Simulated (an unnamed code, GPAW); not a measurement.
# ethene-1,2-dithiol between two Pt chains: relaxation, then transmission at several levels

Aim: the conductance of ethene-1,2-dithiol between two Pt chains after relaxation, and whether geometry, basis or functional moves it most.

Main program and level: GPAW 26.7.0 and the unnamed code; unnamed-code plane waves; relaxation of the junction with the lead ends held; PAW set soft_1, in the first sound run; inputs show where later runs differ.

### Step 1. Set-up

The cell holds 22 atoms: 16 Pt, 2 S, 2 H and 2 C. Cell: a = 9.427 Å, b = 9.000 Å, c = 42.874 Å, α = 90.0°, β = 90.0°, γ = 90.0°. Regions: left lead, 8 atoms (8 Pt); channel, 6 atoms (2 S, 2 H and 2 C); right lead, 8 atoms (8 Pt). Vacuum lies along a and b. The structure is stacked along c, and the current runs across the ab planes.

### Step 2. Relaxation

Transmission follows bond lengths closely, so the atoms between the held lead ends are relaxed first, from a slightly shaken start that lets symmetry break.

Input file input.yaml:

```yaml
crystal:
  lattice:
    - [9.4269949408, 0.0, 0.0]
    - [0.0, 9.0, 0.0]
    - [0.0, 0.0, 42.8741879711]
  atoms:
    - { symbol: Pt, position: [0.5, 0.5, 0.0279888683] }
    - { symbol: Pt, position: [0.5, 0.5, 0.0839666049] }
    - { symbol: Pt, position: [0.5, 0.5, 0.1399443414] }
    - { symbol: Pt, position: [0.5, 0.5, 0.195922078] }
    - { symbol: Pt, position: [0.5, 0.5, 0.2518998146] }
    - { symbol: Pt, position: [0.5, 0.5, 0.3078775511] }
    - { symbol: Pt, position: [0.4955522886, 0.495986635, 0.3629440618] }
    - { symbol: Pt, position: [0.498018397, 0.5048242671, 0.4187125502] }
    - { symbol: S, position: [0.3477587555, 0.5042086997, 0.4624693577] }
    - { symbol: H, position: [0.6370387668, 0.5015742304, 0.4819413234] }
    - { symbol: C, position: [0.4361457736, 0.502973241, 0.4996721931] }
    - { symbol: C, position: [0.5692810235, 0.4970863444, 0.500239698] }
    - { symbol: H, position: [0.3570592752, 0.4987891113, 0.5190435826] }
    - { symbol: S, position: [0.65106664, 0.5027208452, 0.5372098307] }
    - { symbol: Pt, position: [0.4979562912, 0.4974490375, 0.5815808952] }
    - { symbol: Pt, position: [0.5005385439, 0.4970069115, 0.6354771902] }
    - { symbol: Pt, position: [0.5, 0.5, 0.6921224489] }
    - { symbol: Pt, position: [0.5, 0.5, 0.7481001854] }
    - { symbol: Pt, position: [0.5, 0.5, 0.804077922] }
    - { symbol: Pt, position: [0.5, 0.5, 0.8600556586] }
    - { symbol: Pt, position: [0.5, 0.5, 0.9160333951] }
    - { symbol: Pt, position: [0.5, 0.5, 0.9720111317] }
kpoints:
  mp_grid: { grid: [1, 1, 2] }
hamiltonian:
  xc: pbe
  pseudopotentials: { kind: paw, paw: { folder: soft_1 } }
scf:
  occupations: { method: fermi_dirac, width: 0.1 }
relax:
  f_tol: 0.03
  max_steps: 80
  constraints: [{ sites: [0, 1, 2, 3, 4, 5, 16, 17, 18, 19, 20, 21] }]
```

On the command line:

```bash
$ dft run input.yaml --threads 4 --pin off --max-ram 8192MiB --backend cpu --events-out ev --progress --plain --runs-dir out
```

Numbers of over 12 decimals in the logs are rounded to 6 here.

The log of the run:

```text
Engine: dft, aarch64-unknown-linux-gnu
Pseudopotentials: kind: paw
Pseudopotential: Pt, paw, valence charge 18, recommended cutoff 420 eV (normal), soft_1/Pt.paw
Pseudopotential: S, paw, valence charge 6, recommended cutoff 420 eV (normal), soft_1/S.paw
Pseudopotential: H, paw, valence charge 1, recommended cutoff 420 eV (normal), soft_1/H.paw
Pseudopotential: C, paw, valence charge 4, recommended cutoff 420 eV (normal), soft_1/C.paw
Functional definition: PBE
  parameter kappa = 0.804
  parameter beta = 0.066725
  exchange = pbe_x(kappa = kappa, mu = beta*pi^2/3)
  correlation = pbe_c(beta = beta)
Crystal: 22 atoms, lattice volume = 3637.573 Å³
Basis set: ecut = 420 eV, 71007 PW (Γ), exchange–correlation on 128×128×576 points (8 copies of the dense FFT grid, shifted against one another)
Bands: 186, of which v1, the nominal top of the filled ones, is band 155 counted from 1 (154 counted from 0)
Symmetry: 1 space group operations
Space group: P1 (ITA 1), of the structure as read, at distance tolerance 1.5e-4 Å
k-points: 2
Non-local potential: Pt, projectors of the file, l = 0: 3, l = 1: 2, l = 2: 2, l = 3: 1
Non-local potential: S, projectors of the file, l = 0: 2, l = 1: 2, l = 2: 1
Non-local potential: H, projectors of the file, l = 0: 2, l = 1: 1
Non-local potential: C, projectors of the file, l = 0: 2, l = 1: 2, l = 2: 1
PAW form: soft (Blöchl's): semilocal exchange-correlation on the pseudo side does not see the compensation charge
PAW one-centre angular grid: Pt, 590 points (default); XC on 64 Gauss nodes
PAW one-centre angular grid: S, 110 points (default); XC on 64 Gauss nodes
PAW one-centre angular grid: H, 110 points (default); XC on 64 Gauss nodes
PAW one-centre angular grid: C, 110 points (default); XC on 64 Gauss nodes
Initial density: superposition of atomic densities (neutral atoms: chi_scale 0, normalization atom)
Initial wavefunctions: pseudopotential atomic-orbital guess
Functional: x = pbe(κ = 0.804, μ = 0.219515), c = pbe(β = 0.066725)
SCF iter   1: F=—  HF=-202699.283490 eV  |F-HF|=—  |Δ(HF+E_count)|=         —  Δρ=2.97e-2  dr2=4.20e1  ethr=3.10e-3  ⟨swp⟩=7.5  Hψ=1728  notcnv=0  defer=4
preconditioner: auto → LDOS  [metal: Δε(μ)=0.155 eV  Ē_g=4.843 eV  σ=0.100 eV  W_gap=0.37  n_scr=368 (ndim 8)  ℏωp=8.3 eV  f_vac=0.768  D(μ)=24.50/eV (n_scr^D=90)  β→1.0]
SCF iter   2: F=—  HF=-202693.126891 eV  |F-HF|=—  |Δ(HF+E_count)|=    6.16e0  Δρ=1.82e-2  dr2=2.46e1  ethr=3.10e-3  ⟨swp⟩=5.5  Hψ=1030  notcnv=0  defer=13
SCF iter   3: F=—  HF=-202690.510153 eV  |F-HF|=—  |Δ(HF+E_count)|=    2.62e0  Δρ=3.27e-3  dr2=7.99e-1  ethr=3.10e-3  ⟨swp⟩=3.0  Hψ=752  notcnv=0  defer=23
SCF iter   4: F=—  HF=-202690.426070 eV  |F-HF|=—  |Δ(HF+E_count)|=   8.41e-2  Δρ=1.20e-3  dr2=1.15e-1  ethr=2.58e-4  ⟨swp⟩=2.5  Hψ=794  notcnv=0  defer=19
SCF iter   5: F=—  HF=-202690.410211 eV  |F-HF|=—  |Δ(HF+E_count)|=   1.59e-2  Δρ=4.53e-4  dr2=1.65e-2  ethr=3.71e-5  ⟨swp⟩=2.0  Hψ=610  notcnv=0  defer=19
SCF iter   6: F=—  HF=-202690.411931 eV  |F-HF|=—  |Δ(HF+E_count)|=   1.72e-3  Δρ=1.77e-4  dr2=3.17e-3  ethr=5.33e-6  ⟨swp⟩=2.0  Hψ=538  notcnv=0  defer=19
SCF iter   7: F=—  HF=-202690.412155 eV  |F-HF|=—  |Δ(HF+E_count)|=   2.24e-4  Δρ=8.92e-5  dr2=5.98e-4  ethr=1.02e-6  ⟨swp⟩=2.0  Hψ=430  notcnv=0  defer=19
SCF iter   8: F=—  HF=-202690.412140 eV  |F-HF|=—  |Δ(HF+E_count)|=   1.49e-5  Δρ=3.60e-5  dr2=1.13e-4  ethr=1.93e-7  ⟨swp⟩=2.0  Hψ=526  notcnv=0  defer=19
SCF iter   9: F=—  HF=-202690.412144 eV  |F-HF|=—  |Δ(HF+E_count)|=   4.19e-6  Δρ=1.83e-5  dr2=2.76e-5  ethr=3.64e-8  ⟨swp⟩=2.0  Hψ=478  notcnv=0  defer=19
SCF iter  10: F=-202690.412146 eV  HF=-202690.412150 eV  |F-HF|=4.07e-6  |Δ(HF+E_count)|=   6.14e-6  Δρ=8.30e-6  dr2=6.02e-6  ethr=7.26e-9  ⟨swp⟩=4.0  Hψ=1066  notcnv=0
SCF 1 converged in 10 iterations: F = -202690.412146 eV  dr2 = 6.02e-6
  greatest PAW one-centre occupation: 1.000 electrons in one spin orbital (limit 2), on the Pt atom at site 15 (counted from 0), in its partial waves of l = 0
relax step   1: F+E_penalty+E_count = -202690.41214613 eV  Δ(F+E_penalty+E_count) = +0.000e0 eV  max|allowed force component| = 7.647e0 eV/Å  Δτ_max = 0.0000 Å  (10 SCF iters, dr2 threshold 2.25e-5 eV, accepted)
Initial density: handed on by an earlier stage of this run
Initial wavefunctions: those handed on with the density
iter 1 solved again at ethr=4.95e-4 eV; its pass at ethr=3.10e-3 eV (dr2=1.54e0 eV) is discarded
SCF iter   1: F=—  HF=-202691.782772 eV  |F-HF|=—  |Δ(HF+E_count)|=         —  Δρ=6.26e-3  dr2=1.53e0  ethr=4.95e-4  ⟨swp⟩=1.0  Hψ=1489  notcnv=0  defer=19
preconditioner: auto → LDOS  [metal: Δε(μ)=0.084 eV  Ē_g=5.136 eV  σ=0.100 eV  W_gap=0.21  n_scr=368 (ndim 8)  ℏωp=8.3 eV  f_vac=0.777  D(μ)=28.68/eV (n_scr^D=104)  β→1.0]
SCF iter   2: F=—  HF=-202691.649878 eV  |F-HF|=—  |Δ(HF+E_count)|=   1.33e-1  Δρ=2.78e-3  dr2=4.02e-1  ethr=4.92e-4  ⟨swp⟩=3.0  Hψ=847  notcnv=0  defer=19
SCF iter   3: F=—  HF=-202691.559842 eV  |F-HF|=—  |Δ(HF+E_count)|=   9.00e-2  Δρ=1.00e-3  dr2=7.25e-2  ethr=1.30e-4  ⟨swp⟩=2.5  Hψ=727  notcnv=0  defer=19
SCF iter   4: F=—  HF=-202691.546413 eV  |F-HF|=—  |Δ(HF+E_count)|=   1.34e-2  Δρ=2.72e-4  dr2=5.79e-3  ethr=2.34e-5  ⟨swp⟩=2.0  Hψ=610  notcnv=0  defer=19
SCF iter   5: F=—  HF=-202691.545943 eV  |F-HF|=—  |Δ(HF+E_count)|=   4.71e-4  Δρ=1.23e-4  dr2=1.59e-3  ethr=1.87e-6  ⟨swp⟩=2.0  Hψ=528  notcnv=0  defer=19
SCF iter   6: F=—  HF=-202691.545987 eV  |F-HF|=—  |Δ(HF+E_count)|=   4.42e-5  Δρ=6.39e-5  dr2=3.53e-4  ethr=5.11e-7  ⟨swp⟩=2.0  Hψ=355  notcnv=0  defer=19
SCF iter   7: F=-202691.545964 eV  HF=-202691.545995 eV  |F-HF|=3.08e-5  |Δ(HF+E_count)|=   8.28e-6  Δρ=2.37e-5  dr2=4.83e-5  ethr=3.23e-8  ⟨swp⟩=3.0  Hψ=1206  notcnv=0
SCF 2 converged in 7 iterations: F = -202691.545964 eV  dr2 = 4.83e-5
relax step   2: F+E_penalty+E_count = -202691.54596445 eV  Δ(F+E_penalty+E_count) = -1.134e0 eV  max|allowed force component| = 2.704e0 eV/Å  Δτ_max = 0.1941 Å  (7 SCF iters, dr2 threshold 1.00e-4 eV, accepted)
iter 1 solved again at ethr=2.73e-4 eV; its pass at ethr=3.10e-3 eV (dr2=8.47e-1 eV) is discarded
SCF iter   1: F=—  HF=-202692.088653 eV  |F-HF|=—  |Δ(HF+E_count)|=         —  Δρ=4.75e-3  dr2=8.47e-1  ethr=2.73e-4  ⟨swp⟩=1.0  Hψ=1461  notcnv=0  defer=22
preconditioner: auto → LDOS  [metal: Δε(μ)=0.144 eV  Ē_g=5.090 eV  σ=0.100 eV  W_gap=0.31  n_scr=368 (ndim 8)  ℏωp=8.3 eV  f_vac=0.777  D(μ)=28.36/eV (n_scr^D=104)  β→1.0]
SCF iter   2: F=—  HF=-202692.017136 eV  |F-HF|=—  |Δ(HF+E_count)|=   7.15e-2  Δρ=2.20e-3  dr2=2.62e-1  ethr=2.73e-4  ⟨swp⟩=2.0  Hψ=640  notcnv=0  defer=22
SCF iter   3: F=—  HF=-202691.948733 eV  |F-HF|=—  |Δ(HF+E_count)|=   6.84e-2  Δρ=5.98e-4  dr2=2.71e-2  ethr=8.45e-5  ⟨swp⟩=2.0  Hψ=638  notcnv=0  defer=22
SCF iter   4: F=—  HF=-202691.946178 eV  |F-HF|=—  |Δ(HF+E_count)|=   2.55e-3  Δρ=2.30e-4  dr2=5.19e-3  ethr=8.73e-6  ⟨swp⟩=2.0  Hψ=565  notcnv=0  defer=23
SCF iter   5: F=—  HF=-202691.945860 eV  |F-HF|=—  |Δ(HF+E_count)|=   3.19e-4  Δρ=9.70e-5  dr2=1.03e-3  ethr=1.68e-6  ⟨swp⟩=2.0  Hψ=455  notcnv=0  defer=23
SCF iter   6: F=—  HF=-202691.945917 eV  |F-HF|=—  |Δ(HF+E_count)|=   5.70e-5  Δρ=4.12e-5  dr2=1.21e-4  ethr=3.32e-7  ⟨swp⟩=2.0  Hψ=424  notcnv=0  defer=23
SCF iter   7: F=-202691.945908 eV  HF=-202691.945917 eV  |F-HF|=9.39e-6  |Δ(HF+E_count)|=   6.89e-7  Δρ=1.59e-5  dr2=1.90e-5  ethr=3.23e-8  ⟨swp⟩=3.0  Hψ=1255  notcnv=0
SCF 3 converged in 7 iterations: F = -202691.945908 eV  dr2 = 1.90e-5
  greatest PAW one-centre occupation: 1.000 electrons in one spin orbital (limit 2), on the Pt atom at site 6 (counted from 0), in its partial waves of l = 0
relax step   3: F+E_penalty+E_count = -202691.94590786 eV  Δ(F+E_penalty+E_count) = -3.999e-1 eV  max|allowed force component| = 1.309e0 eV/Å  Δτ_max = 0.1953 Å  (7 SCF iters, dr2 threshold 1.00e-4 eV, accepted)
[...]
relax step   4: F+E_penalty+E_count = -202692.16781798 eV  Δ(F+E_penalty+E_count) = -2.219e-1 eV  max|allowed force component| = 6.609e-1 eV/Å  Δτ_max = 0.1978 Å  (6 SCF iters, dr2 threshold 1.00e-4 eV, accepted)
[...]
relax step   5: F+E_penalty+E_count = -202692.33193179 eV  Δ(F+E_penalty+E_count) = -1.641e-1 eV  max|allowed force component| = 4.991e-1 eV/Å  Δτ_max = 0.2000 Å  (7 SCF iters, dr2 threshold 1.00e-4 eV, accepted)
[...]
relax step   6: F+E_penalty+E_count = -202692.38876455 eV  Δ(F+E_penalty+E_count) = -5.683e-2 eV  max|allowed force component| = 2.604e-1 eV/Å  Δτ_max = 0.1933 Å  (8 SCF iters, dr2 threshold 6.35e-5 eV, accepted)
[...]
relax step   7: F+E_penalty+E_count = -202692.40739594 eV  Δ(F+E_penalty+E_count) = -1.863e-2 eV  max|allowed force component| = 7.657e-2 eV/Å  Δτ_max = 0.1182 Å  (8 SCF iters, dr2 threshold 1.84e-5 eV, accepted)
SCF iter   1: F=—  HF=-202692.408316 eV  |F-HF|=—  |Δ(HF+E_count)|=         —  Δρ=5.32e-4  dr2=6.75e-3  ethr=2.43e-5  ⟨swp⟩=3.0  Hψ=680  notcnv=0  defer=20
preconditioner: auto → LDOS  [metal: Δε(μ)=0.114 eV  Ē_g=5.215 eV  σ=0.100 eV  W_gap=0.27  n_scr=368 (ndim 8)  ℏωp=8.3 eV  f_vac=0.777  D(μ)=30.55/eV (n_scr^D=116)  β→1.0]
SCF iter   2: F=—  HF=-202692.407789 eV  |F-HF|=—  |Δ(HF+E_count)|=   5.27e-4  Δρ=2.44e-4  dr2=3.80e-3  ethr=2.18e-6  ⟨swp⟩=2.0  Hψ=697  notcnv=0  defer=20
SCF iter   3: F=—  HF=-202692.406974 eV  |F-HF|=—  |Δ(HF+E_count)|=   8.15e-4  Δρ=7.10e-5  dr2=3.17e-4  ethr=1.23e-6  ⟨swp⟩=2.0  Hψ=603  notcnv=0  defer=20
SCF iter   4: F=—  HF=-202692.406933 eV  |F-HF|=—  |Δ(HF+E_count)|=   4.10e-5  Δρ=2.96e-5  dr2=7.57e-5  ethr=1.02e-7  ⟨swp⟩=2.0  Hψ=601  notcnv=0  defer=20
SCF iter   5: F=—  HF=-202692.408462 eV  |F-HF|=—  |Δ(HF+E_count)|=   1.53e-3  Δρ=1.46e-5  dr2=1.91e-5  ethr=2.44e-8  ⟨swp⟩=2.0  Hψ=486  notcnv=0  defer=20
SCF iter   6: F=—  HF=-202692.408463 eV  |F-HF|=—  |Δ(HF+E_count)|=   1.14e-6  Δρ=6.07e-6  dr2=3.12e-6  ethr=6.16e-9  ⟨swp⟩=2.0  Hψ=505  notcnv=0  defer=20
SCF iter   7: F=—  HF=-202692.408463 eV  |F-HF|=—  |Δ(HF+E_count)|=   2.65e-8  Δρ=2.45e-6  dr2=5.13e-7  ethr=1.01e-9  ⟨swp⟩=2.0  Hψ=521  notcnv=0  defer=20
SCF iter   8: F=—  HF=-202692.408463 eV  |F-HF|=—  |Δ(HF+E_count)|=   6.19e-8  Δρ=1.18e-6  dr2=1.34e-7  ethr=1.65e-10  ⟨swp⟩=2.0  Hψ=544  notcnv=0  defer=20
SCF iter   9: F=-202692.408463 eV  HF=-202692.408463 eV  |F-HF|=1.57e-8  |Δ(HF+E_count)|=   1.22e-9  Δρ=5.07e-7  dr2=2.10e-8  ethr=3.23e-11  ⟨swp⟩=4.0  Hψ=1050  notcnv=0
SCF 8 converged in 9 iterations: F = -202692.408463 eV  dr2 = 2.10e-8
relax step   8: F+E_penalty+E_count = -202692.40846281 eV  Δ(F+E_penalty+E_count) = -1.067e-3 eV  max|allowed force component| = 1.569e-2 eV/Å  Δτ_max = 0.0217 Å  (9 SCF iters, accepted)
SCF converged after 9 iterations
Free energy (F): -202692.408463 eV
Harris-Foulkes:  -202692.408463 eV  (|F-HF|=1.57e-8)
Internal energy: -202691.381928 eV  (E = F + TS)
E sigma→0 (E₀):  -202691.895195 eV
Entropy (-TS):   -1.026535 eV (-46.661 meV/atom)
Fermi energy:    -3.842283 eV
--- Per-component energies (eV) ---
  E_band       = -9707.209405
  E_kinetic    = 9940.367111
  E_local      = -100789.433661  (includes V_loc(G=0)·N_el)
  E_nonlocal   = 3399.993384
  E_hartree    = 43735.767486
  E_xc         = -3955.209575
  E_vxc        = -4570.878045  (∫ρ·V_xc dr)
  E_paw        = -153178.466515  (= ΣΔE_a)
  E_vpaw       = -5158.809344  (= ΣTr[D̂ρ^β])
  E_aug_tail   = 0.015702  (compensation charges beyond the density's cutoff)
  E_ewald      = -1844.415860
  E_smearing   = -1.026535  (= −TS)
  E_closure    = 0.000000  (closes the sum)
  Σ components = -202692.408463   (vs F -202692.408463, Δ=0.00e0)
--- Forces (eV/Å), atoms counted from 1 ---
  atom   1  Pt     0.05107566     0.00121293    -0.00195810
  atom   2  Pt     0.07920077     0.00083916    -0.05642714
  atom   3  Pt    -0.02910997    -0.00104069    -0.00256908
  atom   4  Pt    -0.09384634    -0.00252239     0.08751426
  atom   5  Pt    -0.14334377    -0.00279495     0.09503639
  atom   6  Pt     0.24605727     0.00559548    -0.07495881
  atom   7  Pt    -0.00033023     0.00154624     0.00103211
  atom   8  Pt     0.00530034    -0.00132024    -0.01236381
  atom   9  S     -0.01569352    -0.00125741     0.00159143
  atom  10  H     -0.00080271    -0.00099747    -0.00357742
  atom  11  C     -0.00316700     0.00099271    -0.00537339
  atom  12  C      0.00175130    -0.00019788     0.00483404
  atom  13  H     -0.00000382    -0.00053265     0.00351092
  atom  14  S      0.01496321     0.00036424    -0.00118278
  atom  15  Pt    -0.00534820    -0.00011794     0.01207733
  atom  16  Pt     0.00062378     0.00113577    -0.00034225
  atom  17  Pt    -0.24428337     0.00141373     0.07330806
  atom  18  Pt     0.14454656    -0.00088841    -0.09327424
  atom  19  Pt     0.09382925    -0.00103630    -0.08752318
  atom  20  Pt     0.02905541    -0.00053624     0.00232818
  atom  21  Pt    -0.07932253    -0.00034734     0.05639634
  atom  22  Pt    -0.05114371     0.00047542     0.00192110
  max |Σ_I F_I| component: 1.42e-5 eV/Å
--- Relaxed structure (8 steps of the walk, 8 accepted, 0 SCFs on fresh bases) ---
  F+E_penalty+E_count = -202692.40846281 eV   max|allowed force component| = 1.569e-2 eV/Å
  atoms:
    - { symbol: Pt, position: [0.5, 0.5, 0.0279888683] }
    - { symbol: Pt, position: [0.5, 0.5, 0.0839666049] }
    - { symbol: Pt, position: [0.5, 0.5, 0.1399443414] }
    - { symbol: Pt, position: [0.5, 0.5, 0.195922] }
    - { symbol: Pt, position: [0.5, 0.5, 0.251900] }
    - { symbol: Pt, position: [0.5, 0.5, 0.307878] }
    - { symbol: Pt, position: [0.397014, 0.497387, 0.359051] }
    - { symbol: Pt, position: [0.483370, 0.500204, 0.412993] }
    - { symbol: S, position: [0.367105, 0.499113, 0.456918] }
    - { symbol: H, position: [0.658486, 0.500934, 0.489347] }
    - { symbol: C, position: [0.432327, 0.499257, 0.494105] }
    - { symbol: C, position: [0.570111, 0.500181, 0.505968] }
    - { symbol: H, position: [0.344009, 0.498471, 0.510741] }
    - { symbol: S, position: [0.635110, 0.500346, 0.543173] }
    - { symbol: Pt, position: [0.518332, 0.499613, 0.587034] }
    - { symbol: Pt, position: [0.603909, 0.498918, 0.641035] }
    - { symbol: Pt, position: [0.5, 0.5, 0.692122] }
    - { symbol: Pt, position: [0.5, 0.5, 0.7481001854] }
    - { symbol: Pt, position: [0.5, 0.5, 0.804078] }
    - { symbol: Pt, position: [0.5, 0.5, 0.860056] }
    - { symbol: Pt, position: [0.5, 0.5, 0.916033] }
    - { symbol: Pt, position: [0.5, 0.5, 0.9720111317] }
```

Run time: 3.1 min. Hardware: 4 threads of Arm Neoverse V1, shared host; peak memory 5.6 GiB; 12 min of CPU time.

The steps of the relaxation:

| step | energy less that of the first step (eV) | largest force component (eV/Å) |
| --- | --- | --- |
| 1 | 0.0000 | 7.6467 |
| 2 | -1.1338 | 2.7039 |
| 3 | -1.5338 | 1.3092 |
| 4 | -1.7557 | 0.6609 |
| 5 | -1.9198 | 0.4991 |
| 6 | -1.9766 | 0.2604 |
| 7 | -1.9953 | 0.0766 |
| 8 | -1.9963 | 0.0157 |

The atoms that moved most (Å):

| atom | dx | dy | dz | length |
| --- | --- | --- | --- | --- |
| Pt16 | 0.974 | 0.017 | 0.238 | 1.003 |
| Pt7 | -0.929 | 0.013 | -0.167 | 0.944 |
| H13 | -0.123 | -0.003 | -0.356 | 0.377 |
| H10 | 0.202 | -0.006 | 0.317 | 0.376 |
| S9 | 0.182 | -0.046 | -0.238 | 0.303 |
| Pt15 | 0.192 | 0.019 | 0.234 | 0.303 |
| S14 | -0.150 | -0.021 | 0.256 | 0.297 |
| Pt8 | -0.138 | -0.042 | -0.245 | 0.284 |

Numbers from this step:

| Quantity | Value |
| --- | --- |
| free energy | -202692.4085 eV |
| smearing term TS | 1.027 eV |
| symmetry operations | 1 |

The relaxation lowered the energy of the cell by 2.00 eV.

(Part 1 of 4 ends here.)

[Logs are printed without paths, hosts, clocks, repeated set-up lines and the standing remarks that a program may print on its own settings, such as how far it seeks lower states.]

[Hosts, paths, dates, database ids (printed as entryN), source tags and the programs' standing remarks are cut or masked in the printed files.]
